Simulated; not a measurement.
## PbO2 monolayer (1T): vibrational entropy S against temperature, fitted and tested on a withheld row

System: PbO2 monolayer (1T), 1 Pb and 2 O in the cell. Cell as run: a = 3.414, b = 3.414, c = 28.308 Å, angles 90.0, 90.0, 120.0°, 3 atoms. From the study “PbO2 monolayer (1T): from the cell to its phonons”.

Method: DFT PBE, scalar-relativistic, plane waves, PAW. Settings shared by all rows: cutoff 420 eV, 12×12×1 k-mesh, 6×6×1 q-mesh, fixed occupations. Values taken over the cell's volume include its vacuum. The program's warnings: phonon interpolation lacks quadrupole term and symmetry narrowed by fft grid. Without the field, the optical modes at Γ span 305 to 414 cm⁻¹. In a sheet or slab the interpolated bending branch near Γ is rough, since the rotational sum rule isn't imposed. Spin-orbit coupling is left out, which can matter for the heavy elements here. The starting cell was built on a prototype and not taken from a measurement. These are harmonic frequencies at zero temperature: anharmonic shifts, linewidths and thermal expansion are left out.

Harmonic thermodynamic functions per atom, from the density of states. Interpolated from a 6×6×1 q mesh.

Results; the value marked ? is withheld:

| temperature (K) | vibrational entropy S (J/mol-atom/K) |
| --- | --- |
| 0 | 0.00 |
| 100 | 9.01 |
| 200 | 18.19 |
| 300 | 25.94 |
| 400 | 32.18 |
| 500 | 37.28 |
| 600 | 41.57 |
| 700 | ? |
| 800 | 48.48 |
| 900 | 51.35 |
| 1000 | 53.92 |

Q: Fit the rows given and predict the vibrational entropy S at temperature = 700 K.

**Law.** At high temperature the harmonic entropy is S = 3R [ln(T/θ₀) + 1] + b/T², with kθ₀ the geometric mean of ħω, so S − 3R ln T is a straight line in 1/T² (3R = 24.943 J/(mol K), T in K). Only rows from 300 K up are used. In symbols, S − 3R ln T = c0 + c1 (10⁴/T²), with vibrational entropy S in J/mol-atom/K.

**Fit.** Least squares on 7 rows: the means are 0.0399084 for 10⁴/T² and -117.756 for S − 3R ln T; the sums about the means are Sxx = 0.00797109 and Sxy = 0.161897. So c1 = Sxy/Sxx = 20.3105 and c0 = -117.756 − c1 × 0.0399084 = -118.566.

| temperature (K) | 10⁴/T² | S − 3R ln T | computed | fit | computed − fit |
| --- | --- | --- | --- | --- | --- |
| 300 | 0.11111 | -116.3317 | 25.94 | 25.962 | -0.022 |
| 400 | 0.0625 | -117.2675 | 32.18 | 32.151 | 0.029 |
| 500 | 0.04 | -117.7335 | 37.28 | 37.260 | 0.020 |
| 600 | 0.027778 | -117.9912 | 41.57 | 41.559 | 0.011 |
| 800 | 0.015625 | -118.2569 | 48.48 | 48.488 | -0.008 |
| 900 | 0.012346 | -118.3249 | 51.35 | 51.360 | -0.010 |
| 1000 | 0.01 | -118.3829 | 53.92 | 53.940 | -0.020 |

The intercept is 3R (1 − ln θ₀), so θ₀ = exp(1 − c0/3R) = 315 K, or 219 cm⁻¹.

**Prediction.** At temperature = 700 K, 10⁴/T² = 0.020408, the fit gives S − 3R ln T = -118.1515, so the law predicts 45.255 J/mol-atom/K. The computed value is 45.26 J/mol-atom/K, within one unit of its last digit of the prediction. The row lies between fitted rows, so this is an interpolation.

Run time: 6.6 min on 4 threads of Intel Xeon Platinum 8375C at 2.90GHz (Ice Lake), shared host (DFPT phonons, PBE, PbO2, 3 atoms, k-mesh 12×12×1, cutoff 420 eV, q-mesh 6×6×1).

[Hosts, paths, dates, database ids (printed as entryN), source tags and the programs' standing remarks are cut or masked in the printed files.]
